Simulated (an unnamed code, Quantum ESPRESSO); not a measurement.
# ZnNi in the L10 ordering: electron–phonon coupling with Quantum ESPRESSO, part 3 of 4

Each step names its level of theory.

So far, highest frequency, solved or plainly interpolated (cm⁻¹): step 4 (phonons and couplings with ph.x: Fermi–Dirac smearing of …) 281. The relaxed cell has a = 2.659, c = 3.244 Å (conventional setting).

The structure was built from a prototype and need not be the compound's stable phase.

## Step 5: Electron–phonon run: Fermi–Dirac smearing of 0.1 eV

A first run on coarse meshes.

This step: DFT PBEsol, scalar-relativistic, plane waves, PAW (unnamed code).

Contents of input.yaml:

```yaml
crystal:
  lattice:
    - [2.6585209598, 0.0, 0.0]
    - [0.0, 2.6585209598, 0.0]
    - [0.0, 0.0, 3.2442092971]
  atoms:
    - { symbol: Ni, position: [0.0, 0.0, 0.0] }
    - { symbol: Zn, position: [0.5, 0.5, 0.5] }
kpoints:
  mp_grid: { grid: [6, 6, 6] }
hamiltonian:
  xc: pbesol
scf:
  occupations: { method: fermi_dirac, width: 0.1 }
output:
  eigenvalues: true
phonons:
  method: dfpt
  qmesh: [2, 2, 2]
  temperatures: { t_max: 1000, t_step: 50 }
  qpath:
    path:
      - [[0.0, 0.0, 0.0], [0.0, 0.5, 0.0], [0.5, 0.5, 0.0], [0.0, 0.0, 0.0], [0.0, 0.0, 0.5], [0.0, 0.5, 0.5], [0.5, 0.5, 0.5], [0.0, 0.0, 0.5]]
      - [[0.0, 0.5, 0.0], [0.0, 0.5, 0.5]]
      - [[0.5, 0.5, 0.0], [0.5, 0.5, 0.5]]
    npoints: 10
  electrical_resistivity:
    mesh: [12, 12, 8]
    temperatures: [20.0, 50.0, 77.0, 100.0, 150.0, 200.0, 300.0, 400.0, 600.0, 800.0]
  electron_occupations: "off"
```

Run with:

```console
$ dft run input.yaml --threads 4 --pin off --max-ram 8192MiB --backend cpu --events-out ev --progress --plain --runs-dir out
```

Numbers of over 12 decimals in the logs are rounded to 6 here.

What it wrote:

```text
[...]
Crystal: 2 atoms, lattice volume = 22.929 Å³
Basis set: ecut = 420 eV, 455 PW (Γ), exchange–correlation on 36×36×48 points (8 copies of the dense FFT grid, shifted against one another)
Bands: 19, of which v1, the nominal top of the filled ones, is band 15 counted from 1 (14 counted from 0)
Symmetry: 16 space group operations
k-points: 40 of 216
[...]
SCF iter   1: F=—  HF=-9086.440564 eV  |F-HF|=—  |Δ(HF+E_count)|=         —  Δρ=2.63e-2  dr2=9.90e-2  ethr=1.77e-3  ⟨swp⟩=5.4  Hψ=3365  notcnv=0
[...]
SCF iter   8: F=-9086.427314 eV  HF=-9086.427314 eV  |F-HF|=1.82e-12  |Δ(HF+E_count)|=  2.82e-10  Δρ=2.91e-7  dr2=5.22e-12  ethr=1.00e-12  ⟨swp⟩=5.7  Hψ=4475  notcnv=0
SCF 1 converged in 8 iterations: F = -9086.427314 eV  dr2 = 5.22e-12
[...]
iter 1 solved again at ethr=1.30e-7 eV; its pass at ethr=3.10e-3 eV (dr2=3.90e-5 eV) is discarded
SCF iter   1: F=—  HF=-9086.427311 eV  |F-HF|=—  |Δ(HF+E_count)|=         —  Δρ=1.22e-6  dr2=1.96e-10  ethr=1.30e-7  ⟨swp⟩=3.1  Hψ=5491  notcnv=0
eigensolver tolerance schedule: the retry pair's looser diagonalisation over-reported the residual by 198666.27 of it (diagonalisation noise at an unbounded share of the residual, at the tolerance the schedule requests for it); recorded, not acted on — ethr = c·dr2/N_el stays at c = 1.0e-1
[...]
SCF iter   2: F=—  HF=-9086.427314 eV  |F-HF|=—  |Δ(HF+E_count)|=   3.58e-6  Δρ=1.05e-6  dr2=1.53e-10  ethr=1.00e-12  ⟨swp⟩=3.9  Hψ=2211  notcnv=0
[...]
SCF iter   8: F=-9086.427314 eV  HF=-9086.427314 eV  |F-HF|=3.64e-12  |Δ(HF+E_count)|=  3.64e-12  Δρ=1.51e-9  dr2=2.13e-16  ethr=1.00e-12  ⟨swp⟩=1.1  Hψ=1690  notcnv=0
SCF 2 converged in 8 iterations: F = -9086.427314 eV  dr2 = 2.13e-16
phonons: the bands overlap, so this run is a metal and interpolates without the dipole-dipole term. If the crystal is really an insulator or semiconductor, its LO-TO splitting is missing
NSCF: frozen V_eff on 40 k-points
WARN: eigensolver did not converge (k=13): 1 band(s) unlocked after 20 sweeps at ethr=1.02e-12 eV (storage-precision floor; scheduled 1.00e-12 eV) (lowest unlocked band 18, counted from 0; max residual 2.57e-6 eV among the unlocked bands, 2.57e-6 eV over every band; other slots of this pass that fall short are told together in one closing line; warning suppressed until the next SCF loop or pass starts)
WARN: eigensolver did not converge in 2 slots of this pass, the one above among them; of largest residual over every band (k=15): 1 band(s) unlocked (lowest unlocked band 18, counted from 0; max residual 1.22e-5 eV among the unlocked bands, 1.22e-5 eV over every band); of lowest unlocked band (k=13): band 18
[...]
DFPT response loops at q = (0, 0, 0) (fractional): preconditioner auto → Kerker (q_TF=auto, 2.853 Å⁻¹) (partly filled bands, converged f_vac=0.000); β = 1.00, the filter's whole step (`scf.mixing.beta` (0.50) is not read by the response loops under this deck's `scf.mixing.preconditioner`; to damp them name `kerker` or `kerker_dos`, under which they read `scf.mixing.beta`, and type it under 1.00, their step now; both keys bind the ground state too); Broyden in place of MSR1
[...]
SCF iter   1: F=—  HF=-9086.440564 eV  |F-HF|=—  |Δ(HF+E_count)|=         —  Δρ=2.63e-2  dr2=9.90e-2  ethr=1.77e-3  ⟨swp⟩=5.4  Hψ=3365  notcnv=0
[...]
SCF iter   8: F=-9086.427314 eV  HF=-9086.427314 eV  |F-HF|=1.82e-12  |Δ(HF+E_count)|=  2.82e-10  Δρ=2.91e-7  dr2=5.22e-12  ethr=1.00e-12  ⟨swp⟩=2.8  Hψ=2880  notcnv=0
SCF 3 converged in 8 iterations: F = -9086.427314 eV  dr2 = 5.22e-12
[...]
SCF converged after 8 iterations
Free energy (F): -9086.427314 eV
[...]
Internal energy: -9086.402424 eV  (E = F + TS)
E sigma→0 (E₀):  -9086.414869 eV
Entropy (-TS):   -0.024890 eV (-12.445 meV/atom)
Fermi energy:    15.832335 eV
[...]
--- Band table (eV; the first three rows and the last of 40) ---
  k-point 0: bands = [... 11 lower, 13.5760, 14.9147, 14.9147, 15.1857, 18.8781, 25.1595, 25.9176, 25.9176]
  k-point 1: bands = [... 11 lower, 13.3355, 14.7901, 14.7901, 15.1748, 16.9153, 26.5595, 26.5595, 27.9695]
  k-point 2: bands = [... 11 lower, 13.2310, 14.5562, 14.5562, 15.0907, 15.1530, 28.3135, 28.3135, 31.3407]
  k-point 39: bands = [... 11 lower, 12.6028, 15.0045, 15.6039, 21.3520, 21.3786, 21.3786, 21.4196, 21.4196]
--- Phonons (Γ-DFPT): 4 representative perturbations + reference (Σ response iterations 19) ---
  ASR residual: 3.608e-4 → 0.000e0 eV/Å²; symmetrization residual: 3.296e-7 eV/Å²
  ASR residual per site (eV/Å²): 3.61e-4 2.49e-5
  Γ frequencies (cm⁻¹): 0.00 0.00 0.00 221.36 221.36 268.21
--- Phonons (arbitrary-q DFPT): 6 irreducible q on the 2×2×2 mesh ---
  q = [0.0000, 0.0000, 0.0000] (star 1, of the zone-centre solve; hermiticity 8.06e-8, symmetrization 2.37e-12): -0.00 0.00 0.00 221.36 221.36 268.21
  q = [0.0000, 0.0000, -0.5000] (star 1, 4 solved perturbations in 208 linear systems a pass and spin channel, the states on 64 of 216 k-point pairs; hermiticity 6.43e-14, symmetrization 9.61e-13): 157.68 157.68 164.10 164.10 193.34 214.23
  q = [0.0000, -0.5000, 0.0000] (star 2, 6 solved perturbations on 64 of 216 k-point pairs; hermiticity 7.44e-14, symmetrization 3.86e-14): 154.90 167.08 186.74 201.49 213.92 232.33
[...]
sum rule: each row above includes the acoustic sum rule's correction from the zone centre's row sums; it moved no ω² by more than (1.29 cm⁻¹)²
  mesh force constants: q→R imaginary residual 2.84e-17; ASR residual 3.608e-4 → 0.000e0 eV/Å²; symmetrization residual 5.329e-15 eV/Å²
  interpolated dispersion: 93 rows × 6 modes
  density of states and harmonic sums: on the 24×24×20 q-mesh, interpolated from the force constants of a 2×2×2 supercell (no non-analytic term)
  largest difference from the sums on the solved wave vectors: F 6.76e-2 eV, S 9.99e-5 and C_V 3.23e-5 eV/K
  zero-point energy: 0.068147 eV/cell   skipped modes (ω ≤ 0): 3   left out of the sums: 4.34e-5 of the cell's modes: C_V's classical limit lies that fraction below 3 k_B per atom; for a crystal, a wire or a layer, F and S can be off by more, and a phonons.interpolated_qmesh denser along its periods is the remedy for the sampling
--- Electrical resistivity: potentials and phonons of a 2×2×2 supercell ---
  scattering by harmonic phonons alone, with no dipole-dipole term; scattering by other electrons, impurities, surfaces and spin disorder is left out, and so is spin–orbit coupling
  the resistivity is that of a variational response, whose dependence on the energy is improved iteratively
  at the Fermi level of each mesh (of a tensor a third of its trace):
           mesh   spin    states/(eV spin)  plasma energy (eV)         λ      λ_tr    ħω_log (meV)
        12×12×8                     0.2793              6.1553    0.1230    0.1507          17.073
          6×6×4                     0.2943              5.5663    0.1133    0.1712          17.612
  resistivity on the deck's mesh, µΩ·cm:
     T (K)       trace/3  mesh converged            xx            yy            zz    lowest order   relaxation time
     20.00     3.1254e-3              no     3.3782e-3     3.3782e-3     2.6198e-3       1.0211e-2         3.9811e-3
     50.00     1.7585e-1              no     1.9859e-1     1.9859e-1     1.3038e-1       2.9408e-1         1.6619e-1
     77.00     6.0729e-1              no     7.0247e-1     7.0247e-1     4.1691e-1       7.8010e-1         5.2310e-1
    100.00      1.0524e0              no      1.2295e0      1.2295e0     6.9818e-1        1.2402e0         8.9382e-1
    150.00      2.0219e0              no      2.3808e0      2.3808e0      1.3042e0        2.2430e0          1.7253e0
    200.00      2.9447e0              no      3.4753e0      3.4753e0      1.8835e0        3.2157e0          2.5278e0
    300.00      4.7076e0              no      5.5626e0      5.5626e0      2.9977e0        5.0996e0          4.0640e0
    400.00      6.4253e0              no      7.5929e0      7.5929e0      4.0902e0        6.9474e0          5.5604e0
    600.00      9.8313e0              no      1.1608e1      1.1608e1      6.2789e0        1.0627e1          8.5304e0
    800.00      1.3257e1              no      1.5626e1      1.5626e1      8.5181e0        1.4361e1          1.1529e1
  mean free path at 20 K (of a tensor a third of its trace): 53928 nm by what each carries, 35939 by the Fermi surface alone
  Hall coefficient in a weak field at 20 K (a third of the trace): -4.793e-11 m³/C (as a tensor it moves by 28.0 % between the two finest meshes); by each state's relaxation time: -1.040e-10 m³/C; by a constant relaxation time: 2.008e-11 m³/C
[...]
the resistivity times a path that all electrons share, by the Fermi surface of the deck's mesh alone (a third of the trace): 1.147e-15 Ω·m²
  not converged in the mesh (λ; λ_tr; the resistivity at 20 K by 63.69 %; the resistivity at 50 K by 104.14 %; the resistivity at 77 K by 99.80 %; the resistivity at 100 K by 96.30 %; the resistivity at 150 K by 93.24 %; the resistivity at 200 K by 91.84 %; the resistivity at 300 K by 89.95 %; the resistivity at 400 K by 88.49 %; the resistivity at 600 K by 86.27 %; the resistivity at 800 K by 84.70 %): between neigh [...]
  vibrations of 8 cells: unjudged by the run; compare a larger repeat
  the changes of the potential over all sites missed a rigid shift's by 0.00 % (the site terms' by 0.02 %)
  between the force constants' wavevectors the phonons are obtained by Fourier interpolation alone: phonons.electron_occupations is off
```

The job ended after 48 s (4 threads of Arm Neoverse V2, shared host; peak memory 0.52 GiB).

This step gave:

```yaml
zero_point_energy: 0.06815 eV/cell
share_of_imaginary_modes_in_the_plain_interpolation_between_solved_wavevectors: 0
highest_frequency_solved_or_plainly_interpolated: 279.4 cm⁻¹
debye_temperature_second_moment: 356 K
resistivity_at_300_k: 4.708 μΩ cm, mean of the axes
coupling_constant_lambda: 0.123
density_of_states_at_the_fermi_level: 0.2793 states/eV a spin and cell
log_mean_phonon_energy_omega_log: 17.07 meV
transport_coupling_constant_lambda_tr: 0.1412, 0.1412, 0.1697 (xx, yy, zz)
drude_plasma_energy: 5.235, 5.235, 7.672 eV (xx, yy, zz)
resistivity_times_mean_free_path: 13.7, 13.7, 6.997 × 10⁻¹⁶ Ω m² (xx, yy, zz)
second_moment_phonon_energy_omega: 19.8 meV, from the broadened α²F curve
coupling_lambda_by_branch: 0.046, 0.0254, 0.017, 0.0168, 0.00941, 0.00846 (branches by rank of frequency)
```

Solved on the 2×2×2 mesh alone; all other wavevectors are interpolated. The phonon branches at the labelled points (cm⁻¹):

| point | branch 1 | branch 2 | branch 3 | branch 4 | branch 5 | branch 6 |
| --- | --- | --- | --- | --- | --- | --- |
| Γ | 0 | 0 | 0 | 221 | 221 | 268 |
| halfway | 89 | 106 | 141 | 206 | 234 | 250 |
| X | 155 | 167 | 187 | 202 | 214 | 232 |
| halfway | 144 | 154 | 182 | 213 | 247 | 253 |
| M | 140 | 140 | 178 | 224 | 272 | 272 |
| halfway | 105 | 140 | 188 | 195 | 238 | 250 |
| Γ | 0 | 0 | 0 | 221 | 221 | 268 |
| halfway | 89 | 89 | 116 | 206 | 206 | 253 |
| Z | 158 | 158 | 164 | 164 | 193 | 214 |
| halfway | 111 | 116 | 155 | 168 | 248 | 251 |
| R | 56 | 97 | 152 | 171 | 273 | 279 |
| halfway | 117 | 134 | 186 | 190 | 254 | 259 |
| A | 189 | 190 | 207 | 207 | 216 | 216 |
| halfway | 107 | 113 | 188 | 190 | 246 | 249 |
| Z | 158 | 158 | 164 | 164 | 193 | 214 |
| jump to X | 155 | 167 | 187 | 202 | 214 | 232 |
| halfway | 118 | 144 | 153 | 169 | 255 | 265 |
| R | 56 | 97 | 152 | 171 | 273 | 279 |
| jump to M | 140 | 140 | 178 | 224 | 272 | 272 |
| halfway | 163 | 163 | 184 | 208 | 255 | 255 |
| A | 189 | 190 | 207 | 207 | 216 | 216 |

The phonon branches as a text plot (rows in cm⁻¹):

```
    274 |           ***      *         ****               ***
    262 |***      **  ***  ** **      *   **             **  *
    250 |        **      **     *    *     *      **    **    *
    239 |   ******     * **         *       *   ** **  **      *
    227 |*** *  *   *****  ***   * **        * **   **      *   *
    215 |***  ** ***       ** **  **         ****    ***     *
    204 |   * ***         *     *           ******    *       * *
    192 |    * *         *        *        *  *   *    *       **
    180 |    ** ******* *        *        *    *   *   *    ****
    169 |     ***      *  *      **********  *      ********  *
    157 |   *  ***     **         ********  *   *     ******
    146 |    **  ******  *         *        *    *   **  *  **
    134 |            ***        **  *      *     *   *
    122 |   **          * *                *        *    **
    111 |  *             *      *    *    *       **
     99 |   *                  *      ****                 *
     87 |  *              **              *               *
     76 |  *                   *      *
     64 | *                *           * *                 *
     52 |                  *  *         *
     41 | *                 * *
     29 |*                  *
     17 |*
      6 |                    *
         Γ     X     M       Γ    Z     R     A       Z|X  R|M  A
```

The Eliashberg function α²F has structure finer than the step of the table below, so its rows give means over 1 meV, whole bins alone (the curve runs from 0.135 to 34.5 meV). Peaks (meV: height): α²F 16.6: 0.0646, 19.1: 0.087, 21.5: 0.0756, 24.5: 0.0538, 27.2: 0.0538, 31.5: 0.0647; α²F tr 16.4: 0.106, 18.8: 0.122, 22.1: 0.075, 27.2: 0.0565, 31.5: 0.0669.

The Eliashberg function α²F by phonon energy; means over each step:

| phonon energy (meV) | α²F | α²F tr |
| --- | --- | --- |
| 2 | 0 | 0 |
| 3 | 8.5e-5 | 0 |
| 4 | 4.5e-4 | 9.0e-5 |
| 5 | 0.00122 | 3.6e-4 |
| 6 | 0.00196 | 7.9e-4 |
| 7 | 0.00341 | 0.00197 |
| 8 | 0.00945 | 0.00848 |
| 9 | 0.0207 | 0.0228 |
| 10 | 0.0327 | 0.0411 |
| 11 | 0.0339 | 0.0455 |
| 12 | 0.0328 | 0.0469 |
| 13 | 0.0345 | 0.0511 |
| 14 | 0.0381 | 0.0575 |
| 15 | 0.0465 | 0.0742 |
| 16 | 0.0596 | 0.0983 |
| 17 | 0.0612 | 0.0978 |
| 18 | 0.0519 | 0.0788 |
| 19 | 0.0775 | 0.108 |
| 20 | 0.0513 | 0.0618 |
| 21 | 0.0497 | 0.0505 |
| 22 | 0.0701 | 0.0708 |
| 23 | 0.0422 | 0.0360 |
| 24 | 0.0437 | 0.0339 |
| 25 | 0.0477 | 0.0395 |
| 26 | 0.0402 | 0.0353 |
| 27 | 0.0477 | 0.0470 |
| 28 | 0.0389 | 0.0346 |
| 29 | 0.0320 | 0.0291 |
| 30 | 0.0356 | 0.0325 |
| 31 | 0.0582 | 0.0574 |
| 32 | 0.0538 | 0.0544 |
| 33 | 0.0217 | 0.0248 |
| 34 | 0.00469 | 0.00609 |

Resistivity, by row:

| T (K) | ρ_xx (μΩ cm) | ρ_yy | ρ_zz | ρ by Ziman's lowest order, mean | ρ by relaxation times, mean | within 2 % of the coarser mesh |
| --- | --- | --- | --- | --- | --- | --- |
| 20 | 0.003378 | 0.003378 | 0.00262 | 0.01021 | 0.003981 | no |
| 50 | 0.1986 | 0.1986 | 0.1304 | 0.2941 | 0.1662 | no |
| 77 | 0.7025 | 0.7025 | 0.4169 | 0.7801 | 0.5231 | no |
| 100 | 1.229 | 1.229 | 0.6982 | 1.24 | 0.8938 | no |
| 150 | 2.381 | 2.381 | 1.304 | 2.243 | 1.725 | no |
| 200 | 3.475 | 3.475 | 1.883 | 3.216 | 2.528 | no |
| 300 | 5.563 | 5.563 | 2.998 | 5.1 | 4.064 | no |
| 400 | 7.593 | 7.593 | 4.09 | 6.947 | 5.56 | no |
| 600 | 11.61 | 11.61 | 6.279 | 10.63 | 8.53 | no |
| 800 | 15.63 | 15.63 | 8.518 | 14.36 | 11.53 | no |

(Continued in part 4 of 4.)

[Logs are printed without paths, hosts, clocks, repeated set-up lines and the standing remarks that a program may print on its own settings, such as how far it seeks lower states.]

[Hosts, paths, dates, database ids (printed as entryN), source tags and the programs' standing remarks are cut or masked in the printed files.]

[This study's Quantum ESPRESSO runs used version 7.5.]
